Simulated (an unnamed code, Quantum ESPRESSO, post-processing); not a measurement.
# vacuum gap of 4.5 Å between two Al(100) faces: convergence of pwcond's basis, part 4 of 4

Wanted: accuracy against time for the layer-matching basis. The junction: vacuum gap of 4.5 Å between two Al(100) faces.

Quantum ESPRESSO 7.5; plane-wave DFT, PBE, GBRV ultrasoft pseudopotentials; cross-check by the unnamed code with PAW datasets.

So far. Step 2 (Self-consistent run): The run needed 20 iterations to bring the estimated error under 1e-07 Ry; the largest force on any atom, held or free, is 0.15 eV/Å. Step 5 (The open system: ewind 4 Ry, epsproj 1e-05, nz1 7): T at the Fermi level is 0.06190 against 0.06184 in the largest basis.

### Step 6. Transmission with pwcond.x: ewind 4 Ry, epsproj 1e-05, nz1 3

Level of this step: transmission by pwcond, lead and junction from one cell; plane-wave DFT, PBE, GBRV ultrasoft pseudopotentials (Quantum ESPRESSO).

File w4_p1e-05_n3.in:

```
&inputcond
  outdir = './out'
  prefixt = 'scf'
  tran_file = 'w4_p1e-05_n3.dat'
  bdl = 2.8284271247
  bds = 9.3534124719
  ikind = 1
  ewind = 4.0
  epsproj = 1e-05
  nz1 = 3
  energy0 = 0.4
  denergy = -0.4
/
10
  0.00000000 0.00000000 0.02777778
  0.00000000 0.16666667 0.11111111
  0.00000000 0.33333333 0.11111111
  0.00000000 0.50000000 0.05555556
  0.16666667 0.16666667 0.11111111
  0.16666667 0.33333333 0.22222222
  0.16666667 0.50000000 0.11111111
  0.33333333 0.33333333 0.11111111
  0.33333333 0.50000000 0.11111111
  0.50000000 0.50000000 0.02777778
3
```

Command:

```
$ OMP_NUM_THREADS=1 mpirun -n 4 pwcond.x -in w4_p1e-05_n3.in > w4_p1e-05_n3.out
```

The program printed:

```text
[banner, memory and clock lines left out]
Program PWCOND v.7.5 starts
[citation notice left out]

[...]
./out/scf.save/

[...]
negative rho (up, down):  5.844E-06 0.000E+00
     Reading collected, re-writing distributed wavefunctions

===== INPUT FILE containing all the regions =====

     GEOMETRY:

     lattice parameter (alat)  =       5.3984  a.u.
     the volume                =    1471.5187 (a.u.)^3
     the cross section         =      29.1427 (a.u.)^2
     l of the unit cell        =       9.3534 (alat)
[...]
2 -->     3     0.00000     0.00000
    2 -->     4     0.00000     0.00000
   Total T_j, R_j =    0.00146  0.99854

    3 -->     1     0.00000     0.00000
    3 -->     2     0.00000     0.00000
    3 -->     3     0.00053     0.99947
    3 -->     4     0.00000     0.00000
   Total T_j, R_j =    0.00053  0.99947

    4 -->     1     0.00000     0.00000
    4 -->     2     0.00000     0.00000
    4 -->     3     0.00000     0.00000
    4 -->     4     0.00051     0.99949
   Total T_j, R_j =    0.00051  0.99949

E-Ef(ev), T(x2 spins) =   -0.4000000   0.0079382
   T_tot     0.40000      0.17458E+00
   T_tot     0.00000      0.12420E+00
   T_tot    -0.40000      0.85865E-01

[...]
```

This step gave:

```
transmission at the Fermi level, one spin : 0.06210
conductance                               : 0.06210 G₀
```

Per spin; mean over the k mesh across the current. Table of open channels, zone mean by energy, zero at the Fermi level:

```tsv
energy (eV)	open channels, zone mean
-0.400	1.36
0.000	1.47
0.400	1.53
```

Per spin; mean over the k mesh across the current. The transmission, zone mean by energy, zero at the Fermi level:

```tsv
energy (eV)	transmission, zone mean
-0.400	0.0429
0.000	0.0621
0.400	0.0873
```

At 0.000 eV; k in fractions of b1, b2. Transmission by k point:

```tsv
k1	k2	weight	t	channels
0	0	0.02778	0.2569	1
0	0.1667	0.1111	0.1863	1
0	0.3333	0.1111	0.002444	1
0	0.5	0.05556	0.08446	2
0.1667	0.1667	0.1111	0.1136	1
0.1667	0.3333	0.2222	2.31e-4	1
0.1667	0.5	0.1111	0.06122	2
0.3333	0.3333	0.1111	0.06619	2
0.3333	0.5	0.1111	0.02099	2
0.5	0.5	0.02778	0.00471	4
```

T at the Fermi level is 0.06210 against 0.06184 in the largest basis.

### Step 7. Transmission with pwcond.x: ewind 4 Ry, epsproj 1e-05, nz1 1

w4_p1e-05_n1.in is the input of step 6 with these lines changed:

```diff
@@ -3,3 +3,3 @@
   prefixt = 'scf'
-  tran_file = 'w4_p1e-05_n3.dat'
+  tran_file = 'w4_p1e-05_n1.dat'
   bdl = 2.8284271247
@@ -9,3 +9,3 @@
   epsproj = 1e-05
-  nz1 = 3
+  nz1 = 1
   energy0 = 0.4
```

Command:

```
$ OMP_NUM_THREADS=1 mpirun -n 4 pwcond.x -in w4_p1e-05_n1.in > w4_p1e-05_n1.out
```

The program printed:

```text
[banner, memory and clock lines left out]
Program PWCOND v.7.5 starts
[citation notice left out]

[...]
./out/scf.save/

[...]
negative rho (up, down):  5.844E-06 0.000E+00
     Reading collected, re-writing distributed wavefunctions

===== INPUT FILE containing all the regions =====

     GEOMETRY:

     lattice parameter (alat)  =       5.3984  a.u.
     the volume                =    1471.5187 (a.u.)^3
     the cross section         =      29.1427 (a.u.)^2
     l of the unit cell        =       9.3534 (alat)
[...]
2 -->     3     0.00000     0.00000
    2 -->     4     0.00000     0.00000
   Total T_j, R_j =    0.00146  0.99854

    3 -->     1     0.00000     0.00000
    3 -->     2     0.00000     0.00000
    3 -->     3     0.00052     0.99948
    3 -->     4     0.00000     0.00000
   Total T_j, R_j =    0.00052  0.99948

    4 -->     1     0.00000     0.00000
    4 -->     2     0.00000     0.00000
    4 -->     3     0.00000     0.00000
    4 -->     4     0.00050     0.99950
   Total T_j, R_j =    0.00050  0.99950

E-Ef(ev), T(x2 spins) =   -0.4000000   0.0078968
   T_tot     0.40000      0.17548E+00
   T_tot     0.00000      0.12622E+00
   T_tot    -0.40000      0.85690E-01

[...]
```

Numbers from this step:

| Item | Value |
| --- | --- |
| transmission at the Fermi level, one spin | 0.06311 |
| conductance | 0.06311 G₀ |

Per spin; mean over the k mesh across the current. Open channels, zone mean against energy, zero at the Fermi level:

```tsv
energy (eV)	open channels, zone mean
-0.400	1.36
0.000	1.47
0.400	1.64
```

Per spin; mean over the k mesh across the current. Transmission, zone mean against energy, zero at the Fermi level:

```tsv
energy (eV)	transmission, zone mean
-0.400	0.0428
0.000	0.0631
0.400	0.0877
```

At 0.000 eV; k in fractions of b1, b2. Transmission by k point:

```tsv
k1	k2	weight	t	channels
0	0	0.02778	0.2582	1
0	0.1667	0.1111	0.1877	1
0	0.3333	0.1111	0.002469	1
0	0.5	0.05556	0.08455	2
0.1667	0.1667	0.1111	0.1151	1
0.1667	0.3333	0.2222	1.43e-4	1
0.1667	0.5	0.1111	0.06125	2
0.3333	0.3333	0.1111	0.07238	2
0.3333	0.5	0.1111	0.02084	2
0.5	0.5	0.02778	0.004687	4
```

T at the Fermi level is 0.06311 against 0.06184 in the largest basis.

### Step 8. Transmission with pwcond.x: ewind 4 Ry, epsproj 0.001, nz1 7

w4_p0.001_n7.in is the input of step 7 with these lines changed:

```diff
@@ -3,3 +3,3 @@
   prefixt = 'scf'
-  tran_file = 'w4_p1e-05_n1.dat'
+  tran_file = 'w4_p0.001_n7.dat'
   bdl = 2.8284271247
@@ -8,4 +8,4 @@
   ewind = 4.0
-  epsproj = 1e-05
-  nz1 = 1
+  epsproj = 0.001
+  nz1 = 7
   energy0 = 0.4
```

Command:

```
$ OMP_NUM_THREADS=1 mpirun -n 4 pwcond.x -in w4_p0.001_n7.in > w4_p0.001_n7.out
```

The program printed:

```text
[banner, memory and clock lines left out]
Program PWCOND v.7.5 starts
[citation notice left out]

[...]
./out/scf.save/

[...]
negative rho (up, down):  5.844E-06 0.000E+00
     Reading collected, re-writing distributed wavefunctions

===== INPUT FILE containing all the regions =====

     GEOMETRY:

     lattice parameter (alat)  =       5.3984  a.u.
     the volume                =    1471.5187 (a.u.)^3
     the cross section         =      29.1427 (a.u.)^2
     l of the unit cell        =       9.3534 (alat)
[...]
2 -->     3     0.00000     0.00000
    2 -->     4     0.00000     0.00000
   Total T_j, R_j =    0.00146  0.99854

    3 -->     1     0.00000     0.00000
    3 -->     2     0.00000     0.00000
    3 -->     3     0.00053     0.99947
    3 -->     4     0.00000     0.00000
   Total T_j, R_j =    0.00053  0.99947

    4 -->     1     0.00000     0.00000
    4 -->     2     0.00000     0.00000
    4 -->     3     0.00000     0.00000
    4 -->     4     0.00051     0.99949
   Total T_j, R_j =    0.00051  0.99949

E-Ef(ev), T(x2 spins) =   -0.4000000   0.0079295
   T_tot     0.40000      0.17419E+00
   T_tot     0.00000      0.12414E+00
   T_tot    -0.40000      0.85646E-01

[...]
```

Read from the output:

```
transmission at the Fermi level, one spin : 0.06207
conductance                               : 0.06207 G₀
```

Per spin; mean over the k mesh across the current. Table of open channels, zone mean by energy, zero at the Fermi level:

```tsv
energy (eV)	open channels, zone mean
-0.400	1.36
0.000	1.47
0.400	1.53
```

Per spin; mean over the k mesh across the current. Transmission, zone mean against energy, zero at the Fermi level:

```tsv
energy (eV)	transmission, zone mean
-0.400	0.0428
0.000	0.0621
0.400	0.0871
```

T at the Fermi level is 0.06207 against 0.06184 in the largest basis.

### Step 9. Transmission with pwcond.x: ewind 2 Ry, epsproj 1e-05, nz1 7

w2_p1e-05_n7.in is the input of step 8 with these lines changed:

```diff
@@ -3,3 +3,3 @@
   prefixt = 'scf'
-  tran_file = 'w4_p0.001_n7.dat'
+  tran_file = 'w2_p1e-05_n7.dat'
   bdl = 2.8284271247
@@ -7,4 +7,4 @@
   ikind = 1
-  ewind = 4.0
-  epsproj = 0.001
+  ewind = 2.0
+  epsproj = 1e-05
   nz1 = 7
```

Command:

```
$ OMP_NUM_THREADS=1 mpirun -n 4 pwcond.x -in w2_p1e-05_n7.in > w2_p1e-05_n7.out
```

The program printed:

```text
[banner, memory and clock lines left out]
Program PWCOND v.7.5 starts
[citation notice left out]

[...]
./out/scf.save/

[...]
negative rho (up, down):  5.844E-06 0.000E+00
     Reading collected, re-writing distributed wavefunctions

===== INPUT FILE containing all the regions =====

     GEOMETRY:

     lattice parameter (alat)  =       5.3984  a.u.
     the volume                =    1471.5187 (a.u.)^3
     the cross section         =      29.1427 (a.u.)^2
     l of the unit cell        =       9.3534 (alat)
[...]
2 -->     3     0.00000     0.00000
    2 -->     4     0.00000     0.00000
   Total T_j, R_j =    0.00146  0.99854

    3 -->     1     0.00000     0.00000
    3 -->     2     0.00000     0.00000
    3 -->     3     0.00053     0.99947
    3 -->     4     0.00000     0.00000
   Total T_j, R_j =    0.00053  0.99947

    4 -->     1     0.00000     0.00000
    4 -->     2     0.00000     0.00000
    4 -->     3     0.00000     0.00000
    4 -->     4     0.00051     0.99949
   Total T_j, R_j =    0.00051  0.99949

E-Ef(ev), T(x2 spins) =   -0.4000000   0.0079416
   T_tot     0.40000      0.17452E+00
   T_tot     0.00000      0.12383E+00
   T_tot    -0.40000      0.85872E-01

[...]
```

Read from the output:

| Item | Value |
| --- | --- |
| transmission at the Fermi level, one spin | 0.06191 |
| conductance | 0.06191 G₀ |

Per spin; mean over the k mesh across the current. Table of open channels, zone mean by energy, zero at the Fermi level:

```tsv
energy (eV)	open channels, zone mean
-0.400	1.36
0.000	1.47
0.400	1.53
```

Per spin; mean over the k mesh across the current. Transmission, zone mean against energy, zero at the Fermi level:

```tsv
energy (eV)	transmission, zone mean
-0.400	0.0429
0.000	0.0619
0.400	0.0873
```

At 0.000 eV; k in fractions of b1, b2. Transmission by k point:

```tsv
k1	k2	weight	t	channels
0	0	0.02778	0.2568	1
0	0.1667	0.1111	0.1862	1
0	0.3333	0.1111	0.002441	1
0	0.5	0.05556	0.08446	2
0.1667	0.1667	0.1111	0.1135	1
0.1667	0.3333	0.2222	2.40e-4	1
0.1667	0.5	0.1111	0.06122	2
0.3333	0.3333	0.1111	0.06482	2
0.3333	0.5	0.1111	0.02099	2
0.5	0.5	0.02778	0.004712	4
```

T at the Fermi level is 0.06191 against 0.06184 in the largest basis.

### Step 10. Transmission with pwcond.x: ewind 1 Ry, epsproj 0.001, nz1 5

w1_p0.001_n5.in is the input of step 9 with these lines changed:

```diff
@@ -3,3 +3,3 @@
   prefixt = 'scf'
-  tran_file = 'w2_p1e-05_n7.dat'
+  tran_file = 'w1_p0.001_n5.dat'
   bdl = 2.8284271247
@@ -7,5 +7,5 @@
   ikind = 1
-  ewind = 2.0
-  epsproj = 1e-05
-  nz1 = 7
+  ewind = 1.0
+  epsproj = 0.001
+  nz1 = 5
   energy0 = 0.4
```

Command:

```
$ OMP_NUM_THREADS=1 mpirun -n 4 pwcond.x -in w1_p0.001_n5.in > w1_p0.001_n5.out
```

The program printed:

```text
[banner, memory and clock lines left out]
Program PWCOND v.7.5 starts
[citation notice left out]

[...]
./out/scf.save/

[...]
negative rho (up, down):  5.844E-06 0.000E+00
     Reading collected, re-writing distributed wavefunctions

===== INPUT FILE containing all the regions =====

     GEOMETRY:

     lattice parameter (alat)  =       5.3984  a.u.
     the volume                =    1471.5187 (a.u.)^3
     the cross section         =      29.1427 (a.u.)^2
     l of the unit cell        =       9.3534 (alat)
[...]
2 -->     3     0.00000     0.00000
    2 -->     4     0.00000     0.00000
   Total T_j, R_j =    0.00146  0.99854

    3 -->     1     0.00000     0.00000
    3 -->     2     0.00000     0.00000
    3 -->     3     0.00053     0.99947
    3 -->     4     0.00000     0.00000
   Total T_j, R_j =    0.00053  0.99947

    4 -->     1     0.00000     0.00000
    4 -->     2     0.00000     0.00000
    4 -->     3     0.00000     0.00000
    4 -->     4     0.00051     0.99949
   Total T_j, R_j =    0.00051  0.99949

E-Ef(ev), T(x2 spins) =   -0.4000000   0.0079197
   T_tot     0.40000      0.17412E+00
   T_tot     0.00000      0.12402E+00
   T_tot    -0.40000      0.85896E-01

[...]
```

Numbers from this step:

| Quantity | Value |
| --- | --- |
| transmission at the Fermi level, one spin | 0.06201 |
| conductance | 0.06201 G₀ |

Per spin; mean over the k mesh across the current. The open channels, zone mean by energy, zero at the Fermi level:

```tsv
energy (eV)	open channels, zone mean
-0.400	1.36
0.000	1.47
0.400	1.53
```

Per spin; mean over the k mesh across the current. Table of transmission, zone mean by energy, zero at the Fermi level:

```tsv
energy (eV)	transmission, zone mean
-0.400	0.0429
0.000	0.0620
0.400	0.0871
```

T at the Fermi level is 0.06201 against 0.06184 in the largest basis.

### Step 11. The open system: ewind 1 Ry, epsproj 1e-05, nz1 7

w1_p1e-05_n7.in is the input of step 10 with these lines changed:

```diff
@@ -3,3 +3,3 @@
   prefixt = 'scf'
-  tran_file = 'w1_p0.001_n5.dat'
+  tran_file = 'w1_p1e-05_n7.dat'
   bdl = 2.8284271247
@@ -8,4 +8,4 @@
   ewind = 1.0
-  epsproj = 0.001
-  nz1 = 5
+  epsproj = 1e-05
+  nz1 = 7
   energy0 = 0.4
```

Command:

```
$ OMP_NUM_THREADS=1 mpirun -n 4 pwcond.x -in w1_p1e-05_n7.in > w1_p1e-05_n7.out
```

The program printed:

```text
[banner, memory and clock lines left out]
Program PWCOND v.7.5 starts
[citation notice left out]

[...]
./out/scf.save/

[...]
negative rho (up, down):  5.844E-06 0.000E+00
     Reading collected, re-writing distributed wavefunctions

===== INPUT FILE containing all the regions =====

     GEOMETRY:

     lattice parameter (alat)  =       5.3984  a.u.
     the volume                =    1471.5187 (a.u.)^3
     the cross section         =      29.1427 (a.u.)^2
     l of the unit cell        =       9.3534 (alat)
[...]
2 -->     3     0.00000     0.00000
    2 -->     4     0.00000     0.00000
   Total T_j, R_j =    0.00146  0.99854

    3 -->     1     0.00000     0.00000
    3 -->     2     0.00000     0.00000
    3 -->     3     0.00053     0.99947
    3 -->     4     0.00000     0.00000
   Total T_j, R_j =    0.00053  0.99947

    4 -->     1     0.00000     0.00000
    4 -->     2     0.00000     0.00000
    4 -->     3     0.00000     0.00000
    4 -->     4     0.00051     0.99949
   Total T_j, R_j =    0.00051  0.99949

E-Ef(ev), T(x2 spins) =   -0.4000000   0.0079398
   T_tot     0.40000      0.17451E+00
   T_tot     0.00000      0.12384E+00
   T_tot    -0.40000      0.85862E-01

[...]
```

This step gave:

```
transmission at the Fermi level, one spin : 0.06192
conductance                               : 0.06192 G₀
```

Per spin; mean over the k mesh across the current. The open channels, zone mean by energy, zero at the Fermi level:

```tsv
energy (eV)	open channels, zone mean
-0.400	1.36
0.000	1.47
0.400	1.53
```

Per spin; mean over the k mesh across the current. Table of transmission, zone mean by energy, zero at the Fermi level:

```tsv
energy (eV)	transmission, zone mean
-0.400	0.0429
0.000	0.0619
0.400	0.0873
```

At 0.000 eV; k in fractions of b1, b2. Transmission by k point:

```tsv
k1	k2	weight	t	channels
0	0	0.02778	0.2568	1
0	0.1667	0.1111	0.1862	1
0	0.3333	0.1111	0.002441	1
0	0.5	0.05556	0.08445	2
0.1667	0.1667	0.1111	0.1134	1
0.1667	0.3333	0.2222	2.41e-4	1
0.1667	0.5	0.1111	0.06122	2
0.3333	0.3333	0.1111	0.06488	2
0.3333	0.5	0.1111	0.02099	2
0.5	0.5	0.02778	0.004712	4
```

T at the Fermi level is 0.06192 against 0.06184 in the largest basis.

### Step 12. The open system: ewind 0.5 Ry, epsproj 0.01, nz1 3

w0.5_p0.01_n3.in is the input of step 11 with these lines changed:

```diff
@@ -3,3 +3,3 @@
   prefixt = 'scf'
-  tran_file = 'w1_p1e-05_n7.dat'
+  tran_file = 'w0.5_p0.01_n3.dat'
   bdl = 2.8284271247
@@ -7,5 +7,5 @@
   ikind = 1
-  ewind = 1.0
-  epsproj = 1e-05
-  nz1 = 7
+  ewind = 0.5
+  epsproj = 0.01
+  nz1 = 3
   energy0 = 0.4
```

Command:

```
$ OMP_NUM_THREADS=1 mpirun -n 4 pwcond.x -in w0.5_p0.01_n3.in > w0.5_p0.01_n3.out
```

The program printed:

```text
[banner, memory and clock lines left out]
Program PWCOND v.7.5 starts
[citation notice left out]

[...]
./out/scf.save/

[...]
negative rho (up, down):  5.844E-06 0.000E+00
     Reading collected, re-writing distributed wavefunctions

===== INPUT FILE containing all the regions =====

     GEOMETRY:

     lattice parameter (alat)  =       5.3984  a.u.
     the volume                =    1471.5187 (a.u.)^3
     the cross section         =      29.1427 (a.u.)^2
     l of the unit cell        =       9.3534 (alat)
[...]
2 -->     3     0.00000     0.00000
    2 -->     4     0.00000     0.00000
   Total T_j, R_j =    0.00144  0.99856

    3 -->     1     0.00000     0.00000
    3 -->     2     0.00000     0.00000
    3 -->     3     0.00052     0.99948
    3 -->     4     0.00000     0.00000
   Total T_j, R_j =    0.00052  0.99948

    4 -->     1     0.00000     0.00000
    4 -->     2     0.00000     0.00000
    4 -->     3     0.00000     0.00000
    4 -->     4     0.00048     0.99952
   Total T_j, R_j =    0.00048  0.99952

E-Ef(ev), T(x2 spins) =   -0.4000000   0.0077619
   T_tot     0.40000      0.17219E+00
   T_tot     0.00000      0.12470E+00
   T_tot    -0.40000      0.84152E-01

[...]
```

Numbers from this step:

* lead channels at the Fermi level, one spin: 1.583
* transmission at the Fermi level, one spin: 0.06235
* conductance: 0.06235 G₀

Per spin; mean over the k mesh across the current. The open channels, zone mean by energy, zero at the Fermi level:

```tsv
energy (eV)	open channels, zone mean
-0.400	1.36
0.000	1.58
0.400	1.53
```

Per spin; mean over the k mesh across the current. The transmission, zone mean by energy, zero at the Fermi level:

```tsv
energy (eV)	transmission, zone mean
-0.400	0.0421
0.000	0.0623
0.400	0.0861
```

T at the Fermi level is 0.06235 against 0.06184 in the largest basis.

### Step 13. All levels side by side

All levels:

```tsv
step	T at the Fermi level, per spin	r.m.s. T(E) from the first	CPU time of the step (s)	peak memory (GiB)
ewind 6, epsproj 1e-07, nz1 11	0.06184	0	-	-
unnamed code	0.06641	0.003021	18.79	0.506
ewind 4, epsproj 1e-05, nz1 7	0.0619	3.54e-5	-	-
ewind 4, epsproj 1e-05, nz1 3	0.0621	1.51e-4	-	-
ewind 4, epsproj 1e-05, nz1 1	0.06311	7.86e-4	-	-
ewind 4, epsproj 0.001, nz1 7	0.06207	1.77e-4	-	-
ewind 2, epsproj 1e-05, nz1 7	0.06191	4.38e-5	-	-
ewind 1, epsproj 0.001, nz1 5	0.06201	1.53e-4	-	-
ewind 1, epsproj 1e-05, nz1 7	0.06192	4.65e-5	-	-
ewind 0.5, epsproj 0.01, nz1 3	0.06235	8.88e-4	-	-
```

Ewind / epsproj / nz1: the largest basis, the customary one, the two farthest from the largest, and the second code. Transmission, zone mean against energy, zero at the Fermi level:

```tsv
energy (eV)	6 / 1e-07 / 11	unnamed code	4 / 1e-05 / 7	4 / 1e-05 / 1	0.5 / 0.01 / 3
-0.400	0.0429	0.0429	0.0429	0.0428	0.0421
0.000	0.0618	0.0664	0.0619	0.0631	0.0623
0.400	0.0873	0.0898	0.0873	0.0877	0.0861
```

### Step 14. Summary of results

| Item | Value |
| --- | --- |
| transmission at the Fermi level, largest basis | 0.0618 |
| cheapest basis, among runs without a fault, whose r.m.s. error is under 2 % of that T | ewind 0.5, epsproj 0.01, nz1 3 |
| transmission at the Fermi level by the unnamed code | 0.0664 |

The largest basis gives T = 0.0618 at the Fermi level; ewind 0.5, epsproj 0.01, nz1 3 keeps the r.m.s. error of the curve under 2 % of that value at the least cost among the runs without a fault. The farthest setting is ewind 0.5, epsproj 0.01, nz1 3, 8.9e-4 away in r.m.s. transmission. The geometry is as built and the leads are short. Times come from a shared host.

[Logs are printed without paths, hosts, clocks, repeated set-up lines and the standing remarks that a program may print on its own settings, such as how far it seeks lower states.]

[Hosts, paths, dates, database ids (printed as entryN), source tags and the programs' standing remarks are cut or masked in the printed files.]

[Maps of the electrostatic potential energy from the unnamed code leave out the sawtooth potential of an applied field or a dipole correction, so their vacuum need not be flat; planar profiles and work functions include it.]
